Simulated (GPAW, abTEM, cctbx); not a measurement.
# MgO with N on a O site: the scripts behind a bonding study

Short scripts, each with its output. The cell is our own: MgO with N on a O site, neutral, in a cell of 16 atoms, repeated periodically, so this is a dense ordered array of defects; cell and atoms are relaxed.

## Step 1: Build the all-electron density and subtract free atoms

```text
cell
1.0
     0.000000000    4.280071020    4.280071020
     4.280071020    0.000000000    4.280071020
     4.280071020    4.280071020    0.000000000
Mg O N
8 7 1
Direct
0.751360910 0.248639090 0.248639090
0.751360910 0.248639090 0.751360910
0.751360910 0.751360910 0.248639090
0.750000000 0.750000000 0.750000000
0.250000000 0.250000000 0.250000000
0.248639090 0.248639090 0.751360910
0.248639090 0.751360910 0.248639090
0.248639090 0.751360910 0.751360910
0.500000000 0.500000000 0.000000000
0.500000000 0.000000000 0.500000000
0.500000000 0.000000000 0.000000000
0.000000000 0.500000000 0.500000000
0.000000000 0.500000000 0.000000000
0.000000000 0.000000000 0.500000000
0.000000000 0.000000000 0.000000000
0.500000000 0.500000000 0.500000000
```

```python
import numpy as np
from ase.io import read
from ase.units import Bohr
from gpaw import GPAW, PW, FermiDirac
from gpaw.calculator import GPAW as OldGPAW
from gpaw.mpi import serial_comm, world
from scipy.special import erfc
from scipy.spatial import cKDTree

atoms = read("cell.vasp")
atoms.set_initial_magnetic_moments([0.05, 0.05, 0.05, 0.05, 0.05, 0.05, 0.05, 0.05, 0.05, 0.05, 0.05, 0.05, 0.05, 0.05, 0.05, 0.05])
atoms.calc = GPAW(mode=PW(550), xc="PBE", kpts={"size": (4, 4, 4), "gamma": True},
                 occupations=FermiDirac(0.1), maxiter=120, symmetry={"tolerance": 1e-5}, txt="scf.txt")
atoms.get_potential_energy()
rho = atoms.calc.get_all_electron_density(gridrefinement=2)
moments = atoms.get_magnetic_moments() if atoms.calc.get_number_of_spins() == 2 else np.zeros(len(atoms))
total = atoms.get_magnetic_moment() if moments.any() else 0.0
if world.rank == 0:
    free = OldGPAW(mode=PW(550), xc="PBE", txt=None, communicator=serial_comm)
    neutral = atoms.copy()
    neutral.set_initial_magnetic_moments(None)
    free.initialize(neutral)
    free.set_positions(neutral)
    drho = rho - free.get_all_electron_density(gridrefinement=2)
    # GPAW starts from confined atoms: exchange their smooth part for that of the datasets' free atoms
    h = np.stack(np.meshgrid(*[np.fft.fftfreq(n, 1 / n) for n in drho.shape], indexing="ij"), -1)
    gabs = np.linalg.norm(h @ atoms.cell.reciprocal(), axis=-1)
    tails = np.fft.fftn(free.get_pseudo_density(gridrefinement=2))
    g, form, v0 = np.linspace(0, gabs.max(), 1500), {}, 0
    for e in set(atoms.symbols):
        idx = atoms.symbols.search(e)
        d = free.setups[idx[0]].data
        r, w = d.rgd.r_g * Bohr, d.rgd.r_g**2 * d.rgd.dr_g
        j0 = np.sinc(2 * g[:, None] * r)
        smooth = sum(f * p**2 for f, p in zip(d.f_j, d.phit_jg)) + np.sqrt(4 * np.pi) * d.nct_g
        full = sum(f * p**2 for f, p in zip(d.f_j, d.phi_jg)) + np.sqrt(4 * np.pi) * d.nc_g
        phase = sum(np.exp(-2j * np.pi * h @ s) for s in atoms.get_scaled_positions()[idx])
        tails -= np.interp(gabs, g, j0 @ (smooth * w)) * phase * drho.size / atoms.get_volume()
        form[e] = j0 @ (full * w)
        v0 += 2 * np.pi / 3 * 14.3996 * (full * w * r**2).sum() * len(idx)  # V A^3
    tails *= 0.5 * erfc((gabs - 1.8) / 0.25)  # the tails differ at long wavelengths alone
    drho += np.fft.ifftn(tails).real  # crystal minus superposed spherical free atoms
    np.save("drho.npy", drho)
    dv = atoms.get_volume() / drho.size
    print("grid", drho.shape, " electrons %.3f" % (rho.sum() * dv), " moved by bonding %.3f e" % (abs(drho).sum() * dv / 2))
    pts = np.indices(drho.shape).reshape(3, -1).T / drho.shape @ atoms.cell
    shifts = (np.indices((3, 3, 3)).reshape(3, -1).T - 1) @ atoms.cell
    images = (atoms.positions[None] + shifts[:, None]).reshape(-1, 3)
    dist, idx = cKDTree(images).query(pts, k=4)
    out = drho.ravel()[dist[:, 0] > 0.5]
    print("deformation density beyond 0.5 A of the nuclei: max %.3f, min %.3f e/A^3" % (out.max(), out.min()))
    tie = dist < dist[:, :1] + 1e-4
    q = -np.bincount((idx % len(atoms))[tie], (drho.ravel()[:, None] / tie.sum(1, keepdims=True) * tie)[tie], len(atoms)) * dv
    print("atom        x       y       z   Voronoi charge  moment")
    for a, s, c, m in zip(atoms, atoms.get_scaled_positions(), q, moments):
        print("%-2s%-3d %7.4f %7.4f %7.4f %10.3f %10.2f" % (a.symbol, a.index + 1, *s, c, m))
    np.savez("free.npz", g=g, **form)
    print("mean inner potential of superposed free atoms %.3f V" % (v0 / atoms.get_volume()))
    print("total magnetic moment %.3f muB" % total)
```

```console
$ OMP_NUM_THREADS=1 mpirun -n 8 gpaw python run.py > gpaw.log
```

```text
grid (70, 70, 70)  electrons 159.000  moved by bonding 3.992 e
deformation density beyond 0.5 A of the nuclei: max 0.183, min -0.075 e/A^3
atom        x       y       z   Voronoi charge  moment
Mg1    0.7514  0.2486  0.2486      0.398       0.00
Mg2    0.7514  0.2486  0.7514      0.398       0.00
Mg3    0.7514  0.7514  0.2486      0.398       0.00
Mg4    0.7500  0.7500  0.7500      0.418      -0.00
Mg5    0.2500  0.2500  0.2500      0.418      -0.00
Mg6    0.2486  0.2486  0.7514      0.398       0.00
Mg7    0.2486  0.7514  0.2486      0.398       0.00
Mg8    0.2486  0.7514  0.7514      0.398       0.00
O 9    0.5000  0.5000  0.0000     -0.396       0.03
O 10   0.5000  0.0000  0.5000     -0.396       0.03
O 11   0.5000  0.0000  0.0000     -0.396       0.03
O 12   0.0000  0.5000  0.5000     -0.396       0.03
O 13   0.0000  0.5000  0.0000     -0.396       0.03
O 14   0.0000  0.0000  0.5000     -0.396       0.03
O 15   0.0000  0.0000  0.0000     -0.407      -0.00
N 16   0.5000  0.5000  0.5000     -0.442       0.24
mean inner potential of superposed free atoms 17.308 V
total magnetic moment 0.977 muB
```

Time: 52 s on 8 cores of Arm Neoverse V2 (shared host), peak memory 2.6 GiB.

## Step 2: Fourier-transform the difference

```python
from cctbx import adptbx, crystal, miller, xray
from cctbx.eltbx import tiny_pse
import numpy as np

cs = crystal.symmetry(unit_cell=(8.5601, 8.5601, 8.5601, 90, 90, 90), space_group_symbol='Hall: -F 4 2 3')  # Fm-3m
atoms = [  # label, site, U (iso, or U11 U22 U33 U12 U13 U23 in A^2), occupancy
    ("Mg1", (0.24864, 0, 0), 0.0000, 1),
    ("Mg2", (0.25, 0.25, 0.75), 0.0000, 1),
    ("O1", (0.25, 0.75, 0), 0.0000, 1),
    ("O2", (0, 0, 0), 0.0000, 1),
    ("N1", (0.5, 0, 0), 0.0000, 1),
]
xs = xray.structure(crystal_symmetry=cs)
for label, site, u, occ in atoms:
    u = adptbx.u_cif_as_u_star(cs.unit_cell(), u) if isinstance(u, tuple) else u
    xs.add_scatterer(xray.scatterer(label, site=site, u=u, occupancy=occ))
xs.scattering_type_registry(table="wk1995")
drho = np.load("drho.npy")
T = np.array([[-1, 1, 1], [1, -1, 1], [1, 1, -1]])  # conventional axes in terms of the primitive ones
dF = np.fft.ifftn(drho) * 627.25324  # electrons a conventional cell, indexed by primitive hkl
ms = miller.build_set(cs, anomalous_flag=False, d_min=0.9).sort("resolution")
iam = ms.structure_factors_from_scatterers(xs, algorithm="direct").f_calc()
p1 = xs.expand_to_p1()
z = np.array([tiny_pse.table(sc.scattering_type).atomic_number() for sc in p1.scatterers()])
x = np.array(p1.sites_frac())
free = np.load("free.npz")
print("static structure factors of the conventional cell: F in electrons, V (Mott-Bethe) in volts")
print("   h  k  l      d  |F| table  |F| free   |F| DFT   change   |V| free  |V| DFT  change %")
for h, d, table in list(zip(ms.indices(), ms.d_spacings().data(), iam.data()))[:18]:
    df = dF[tuple(np.rint(np.linalg.solve(T, h)).astype(int))]
    phase = np.exp(2j * np.pi * x @ h)
    f = sum(np.interp(1 / d, free["g"], free[sc.scattering_type]) * p for sc, p in zip(p1.scatterers(), phase))
    fz = (z * phase).sum()
    c = 14.3996 * d * d / (np.pi * cs.unit_cell().volume())
    v0, v1 = abs(fz - f) * c, abs(fz - f - df) * c
    print("%4d%3d%3d %7.4f %9.3f %9.3f %9.3f %8.3f %9.3f %8.3f %8s" % (h + (d, abs(table), abs(f), abs(f + df), abs(f + df) - abs(f), v0, v1, "%.1f" % (100 * (v1 / v0 - 1)) if v0 > 0.02 else "-")))
```

```console
$ python run.py
```

```text
static structure factors of the conventional cell: F in electrons, V (Mott-Bethe) in volts
   h  k  l      d  |F| table  |F| free   |F| DFT   change   |V| free  |V| DFT  change %
   1  1  1  4.9422     6.392     6.403     6.117   -0.286     0.010    0.061        -
   0  2  0  4.2801     4.282     4.277     4.020   -0.258     0.039    0.005    -88.4
   0  2  2  3.0265     4.319     4.273     4.244   -0.029     0.020    0.018     -9.5
   1  3  1  2.5810     3.675     3.606     3.770    0.164     0.021    0.029     38.6
   2  2  2  2.4711   104.092   104.846    93.779  -11.067     1.210    1.704     40.8
   0  4  0  2.1400   423.195   421.666   429.805    8.139     7.171    6.899     -3.8
   1  3  3  1.9638     1.168     1.096     1.365    0.269     0.034    0.041     22.4
   0  4  2  1.9141     3.879     3.802     4.029    0.227     0.006    0.000        -
   2  4  2  1.7473     3.636     3.574     3.827    0.254     0.010    0.004        -
   3  3  3  1.6474     1.110     1.143     0.857   -0.286     0.044    0.050     12.8
   1  5  1  1.6474     6.983     6.920     7.227    0.307     0.056    0.050    -10.9
   0  4  4  1.5132   341.467   340.458   341.230    0.772     4.943    4.930     -0.3
   1  5  3  1.4469     4.407     4.381     4.436    0.055     0.032    0.031     -2.6
   2  4  4  1.4267     3.002     2.985     3.031    0.046     0.017    0.016        -
   0  6  0  1.4267     2.874     2.858     3.031    0.173     0.015    0.013        -
   0  6  2  1.3535     2.671     2.665     2.676    0.012     0.016    0.016        -
   3  5  3  1.3054     2.171     2.171     2.141   -0.030     0.013    0.013        -
   2  6  2  1.2905   105.954   104.880   106.484    1.604     0.328    0.309     -5.9
```

Time: 0.37 s on 1 core of Arm Neoverse V2 (shared host), peak memory 0.09 GiB.

## Step 3: Propagate a plane wave with and without the bonding term

```python
import abtem
import numpy as np
from ase.build import make_supercell
from ase.io import read

abtem.config.set({"dask.lazy": False, "fft": "fftw", "diagnostics.progress_bar": False})
M = [[-1, -1, 1], [2, -2, 0], [0, 0, 2]]  # rows: x, y and beam direction in the primitive cell's axes
unit = make_supercell(read("cell.vasp"), M)
unit.set_cell(list(unit.cell.lengths()) + [90, 90, 90], scale_atoms=True)
unit.positions[:, 2] += 0.7566  # keeps atomic planes off the slice boundaries
unit.wrap()
slab = unit * (1, 1, 33)
print(slab.get_chemical_formula(), "| box %.2f x %.2f x %.2f A" % tuple(slab.cell.lengths()))

# change of the potential by bonding, from the DFT deformation density (Poisson's equation term by term)
drho = np.load("drho.npy")
prim = read("cell.vasp")
h = np.stack(np.meshgrid(*[np.fft.fftfreq(n, 1 / n) for n in drho.shape], indexing="ij"), -1).reshape(-1, 3).astype(int)
g2 = ((h @ prim.cell.reciprocal()) ** 2).sum(1)
keep = (g2 > 0) & (g2 < 2.5**2)
shape = (245, 346, 72)
vg = np.zeros(shape, complex)
hm = h[keep] @ np.array(M).T
move = np.exp(-2j * np.pi * hm[:, 2] * (0.7566 / unit.cell[2, 2] - 0.5 / shape[2]))  # the same shift, sampled at mid-points
vg[tuple(hm.T % np.array(shape)[:, None])] = -14.3996 / np.pi * (np.fft.fftn(drho).ravel() / drho.size)[keep] / g2[keep] * move
dV = np.fft.ifftn(vg).real * vg.size
dV = dV.reshape(245, 346, 8, 9).mean(3) * unit.cell[2, 2] / 8  # V A, projected in each slice
dV = np.tile(dV.transpose(2, 0, 1), (33, 1, 1))


def build(atoms):
    p = abtem.Potential(atoms, gpts=(245, 346), slice_thickness=[slab.cell[2, 2] / 264] * 264,
                        parametrization="lobato", projection="infinite", exit_planes=24).build()
    p.array[:] += BONDING * dV
    return p


def potentials():
    yield build(slab)  # atoms at rest


for label, BONDING in (("IAM", 0.0), ("DFT", 1.0)):
    print("=====", label)
    potential = build(slab)
    print("grid", potential.gpts, "slices", potential.num_slices)
    thickness = potential.exit_thicknesses
    wave = abtem.PlaneWave(energy=100000)
    dp = np.mean([wave.multislice(p).diffraction_patterns(max_angle="valid").array for p in potentials()], axis=0)
    hkl = [(0, 0, 0), (1, -1, 1), (0, 0, 2), (2, -2, 0), (1, -1, 3), (2, -2, 2), (3, -3, 1)]
    nx, ny = dp.shape[-2:]
    print("intensity of each beam, fraction of the incident wave")
    print("  t (A)" + "".join("%9s" % " ".join(map(str, h)) for h in hkl) + "  diffuse    total")
    grid = np.zeros((nx, ny), bool)
    grid[nx // 2 % 1::1, ny // 2 % 1::1] = True
    for t, a in list(zip(thickness, dp))[1:]:
        idx = [np.rint(np.array(M) @ np.linalg.solve([[-1, 1, 1], [1, -1, 1], [1, 1, -1]], h)).astype(int) for h in hkl]
        print("%7.1f" % t + "".join("%9.5f" % a[nx // 2 + i[0] * 1, ny // 2 + i[1] * 1] for i in idx) + "%9.4f%9.4f" % (a[~grid].sum(), a.sum()))
```

```console
$ python run.py
```

```text
Mg2112N264O1848 | box 8.56 x 12.11 x 399.49 A
===== IAM
grid (245, 346) slices 264
intensity of each beam, fraction of the incident wave
  t (A)    0 0 0   1 -1 1    0 0 2   2 -2 0   1 -1 3   2 -2 2   3 -3 1  diffuse    total
   36.3  0.73083  0.00000  0.00000  0.00002  0.00000  0.00247  0.00000   0.0000   0.9995
   72.6  0.30118  0.00001  0.00000  0.00004  0.00000  0.01693  0.00000   0.0000   0.9981
  109.0  0.14000  0.00004  0.00001  0.00008  0.00000  0.04672  0.00000   0.0000   0.9965
  145.3  0.27397  0.00006  0.00002  0.00006  0.00001  0.08089  0.00000   0.0000   0.9953
  181.6  0.40215  0.00008  0.00003  0.00002  0.00001  0.10969  0.00000   0.0000   0.9946
  217.9  0.29320  0.00010  0.00005  0.00004  0.00001  0.11419  0.00000   0.0000   0.9940
  254.2  0.05188  0.00010  0.00006  0.00009  0.00000  0.10412  0.00001   0.0000   0.9931
  290.5  0.03254  0.00008  0.00006  0.00007  0.00000  0.10563  0.00001   0.0000   0.9924
  326.9  0.21840  0.00008  0.00005  0.00002  0.00001  0.11497  0.00000   0.0000   0.9921
  363.2  0.31525  0.00009  0.00006  0.00002  0.00002  0.10886  0.00000   0.0000   0.9918
  399.5  0.20305  0.00008  0.00007  0.00004  0.00002  0.08713  0.00001   0.0000   0.9909
===== DFT
grid (245, 346) slices 264
intensity of each beam, fraction of the incident wave
  t (A)    0 0 0   1 -1 1    0 0 2   2 -2 0   1 -1 3   2 -2 2   3 -3 1  diffuse    total
   36.3  0.73364  0.00001  0.00000  0.00001  0.00000  0.00410  0.00000   0.0000   0.9994
   72.6  0.30480  0.00003  0.00000  0.00003  0.00001  0.02599  0.00000   0.0000   0.9981
  109.0  0.11032  0.00005  0.00002  0.00005  0.00002  0.06959  0.00000   0.0000   0.9966
  145.3  0.17068  0.00010  0.00003  0.00003  0.00003  0.11554  0.00000   0.0000   0.9953
  181.6  0.22833  0.00014  0.00003  0.00001  0.00005  0.14996  0.00000   0.0000   0.9946
  217.9  0.12142  0.00020  0.00003  0.00001  0.00005  0.14439  0.00001   0.0000   0.9939
  254.2  0.00631  0.00022  0.00003  0.00001  0.00003  0.11362  0.00001   0.0000   0.9929
  290.5  0.15768  0.00020  0.00002  0.00000  0.00000  0.09412  0.00001   0.0000   0.9922
  326.9  0.43176  0.00016  0.00002  0.00002  0.00001  0.08394  0.00001   0.0000   0.9919
  363.2  0.51868  0.00013  0.00003  0.00007  0.00005  0.06281  0.00001   0.0000   0.9915
  399.5  0.35959  0.00012  0.00007  0.00011  0.00012  0.03647  0.00002   0.0000   0.9906
```

Time: 27 s.

## Step 4: Rock the beam across one reflection

```python
import abtem
import numpy as np
from ase.build import make_supercell
from ase.io import read

abtem.config.set({"dask.lazy": False, "fft": "fftw", "diagnostics.progress_bar": False})
M = [[-1, -1, 1], [2, -2, 0], [0, 0, 2]]  # rows: x, y and beam direction in the primitive cell's axes
unit = make_supercell(read("cell.vasp"), M)
unit.set_cell(list(unit.cell.lengths()) + [90, 90, 90], scale_atoms=True)
unit.positions[:, 2] += 0.7566  # keeps atomic planes off the slice boundaries
unit.wrap()
slab = unit * (1, 1, 40)
print(slab.get_chemical_formula(), "| box %.2f x %.2f x %.2f A" % tuple(slab.cell.lengths()))

# change of the potential by bonding, from the DFT deformation density (Poisson's equation term by term)
drho = np.load("drho.npy")
prim = read("cell.vasp")
h = np.stack(np.meshgrid(*[np.fft.fftfreq(n, 1 / n) for n in drho.shape], indexing="ij"), -1).reshape(-1, 3).astype(int)
g2 = ((h @ prim.cell.reciprocal()) ** 2).sum(1)
keep = (g2 > 0) & (g2 < 2.5**2)
shape = (191, 270, 72)
vg = np.zeros(shape, complex)
hm = h[keep] @ np.array(M).T
move = np.exp(-2j * np.pi * hm[:, 2] * (0.7566 / unit.cell[2, 2] - 0.5 / shape[2]))  # the same shift, sampled at mid-points
vg[tuple(hm.T % np.array(shape)[:, None])] = -14.3996 / np.pi * (np.fft.fftn(drho).ravel() / drho.size)[keep] / g2[keep] * move
dV = np.fft.ifftn(vg).real * vg.size
dV = dV.reshape(191, 270, 8, 9).mean(3) * unit.cell[2, 2] / 8  # V A, projected in each slice
dV = np.tile(dV.transpose(2, 0, 1), (40, 1, 1))


def build(atoms):
    p = abtem.Potential(atoms, gpts=(191, 270), slice_thickness=[slab.cell[2, 2] / 320] * 320,
                        parametrization="lobato", projection="infinite", exit_planes=80).build()
    p.array[:] += BONDING * dV
    return p


def potentials():
    yield build(slab)  # atoms at rest


for label, BONDING in (("IAM", 0.0), ("DFT", 1.0)):
    print("=====", label)
    potential = build(slab)
    print("grid", potential.gpts, "slices", potential.num_slices)
    thickness = potential.exit_thicknesses
    h = np.array(M) @ np.linalg.solve(np.array([[-1, 1, 1], [1, -1, 1], [1, 1, -1]]), [2, -2, 2])
    ix, iy = round(h[0]) * 1, round(h[1]) * 1
    gxy = h[:2] / unit.cell.lengths()[:2]
    along = gxy / np.hypot(*gxy)
    across = np.array([-along[1], along[0]])
    bragg = 500 * abtem.PlaneWave(energy=100000).wavelength * np.hypot(*gxy)
    print("Bragg angle %.3f mrad; beam tilted 37 mrad off the zone axis across the row" % bragg)
    print("dark-field intensity of 2 -2 2 against tilt along the row, in Bragg angles")
    print("  t (A)" + "".join("%8.2f" % s for s in [0.2, 0.4, 0.6, 0.8, 1.0, 1.2, 1.4, 1.6, 1.8, 2.0, 2.2, 2.4, 2.6]))
    rows = []
    row = [(n * ix, n * iy) for n in range(-8, 9)]
    for s in [0.2, 0.4, 0.6, 0.8, 1.0, 1.2, 1.4, 1.6, 1.8, 2.0, 2.2, 2.4, 2.6]:
        tilt = -s * bragg * along + 37 * across
        dp = abtem.PlaneWave(energy=100000, tilt=tuple(tilt)).multislice(potential).diffraction_patterns(max_angle="valid").array
        rows.append(dp[:, dp.shape[1] // 2 + ix, dp.shape[2] // 2 + iy])
        if s == 1.0:
            cx, cy = dp.shape[1] // 2, dp.shape[2] // 2
            share = sum(dp[:, cx + i, cy + j] for i, j in row if abs(i) < cx and abs(j) < cy) / dp.sum(axis=(1, 2))
            total = dp.sum(axis=(1, 2))
    for t, a in list(zip(thickness, np.array(rows).T))[1:]:
        print("%7.1f" % t + "".join("%8.4f" % v for v in a))
    print("at the Bragg tilt, share in the row:", share[1:].round(3).tolist(), "total:", total[1:].round(3).tolist())
```

```console
$ python run.py
```

```text
Mg2560N320O2240 | box 8.56 x 12.11 x 484.23 A
===== IAM
grid (191, 270) slices 320
Bragg angle 7.489 mrad; beam tilted 37 mrad off the zone axis across the row
dark-field intensity of 2 -2 2 against tilt along the row, in Bragg angles
  t (A)    0.20    0.40    0.60    0.80    1.00    1.20    1.40    1.60    1.80    2.00    2.20    2.40    2.60
  121.1  0.0123  0.0155  0.0170  0.0170  0.0159  0.0144  0.0129  0.0117  0.0107  0.0095  0.0079  0.0056  0.0033
  242.1  0.0290  0.0457  0.0576  0.0593  0.0484  0.0314  0.0218  0.0217  0.0250  0.0199  0.0071  0.0017  0.0030
  363.2  0.0102  0.0322  0.0857  0.1280  0.0917  0.0336  0.0092  0.0152  0.0128  0.0031  0.0037  0.0085  0.0056
  484.2  0.0030  0.0100  0.0823  0.1953  0.1597  0.0307  0.0014  0.0200  0.0010  0.0021  0.0002  0.0008  0.0052
at the Bragg tilt, share in the row: [0.6679999828338623, 0.5360000133514404, 0.6370000243186951, 0.6489999890327454] total: [0.9990000128746033, 0.9990000128746033, 0.9990000128746033, 0.9980000257492065]
===== DFT
grid (191, 270) slices 320
Bragg angle 7.489 mrad; beam tilted 37 mrad off the zone axis across the row
dark-field intensity of 2 -2 2 against tilt along the row, in Bragg angles
  t (A)    0.20    0.40    0.60    0.80    1.00    1.20    1.40    1.60    1.80    2.00    2.20    2.40    2.60
  121.1  0.0250  0.0312  0.0345  0.0348  0.0331  0.0300  0.0269  0.0240  0.0214  0.0186  0.0150  0.0106  0.0062
  242.1  0.0554  0.0883  0.1117  0.1169  0.0991  0.0674  0.0458  0.0418  0.0462  0.0364  0.0131  0.0035  0.0063
  363.2  0.0173  0.0594  0.1640  0.2423  0.1820  0.0758  0.0200  0.0268  0.0219  0.0047  0.0070  0.0153  0.0097
  484.2  0.0078  0.0140  0.1422  0.3457  0.2949  0.0651  0.0023  0.0329  0.0020  0.0058  0.0007  0.0008  0.0100
at the Bragg tilt, share in the row: [0.671999990940094, 0.5460000038146973, 0.6520000100135803, 0.6690000295639038] total: [0.9990000128746033, 0.9990000128746033, 0.9990000128746033, 0.9980000257492065]
```

Time: 66 s.

[Outputs are excerpts: Python notices, other lines and further rows are left out; steps that failed or that the build refused (PBEsol, TPSS) are not shown.]

[Logs are printed without paths, hosts, clocks, repeated set-up lines and the standing remarks that a program may print on its own settings, such as how far it seeks lower states.]
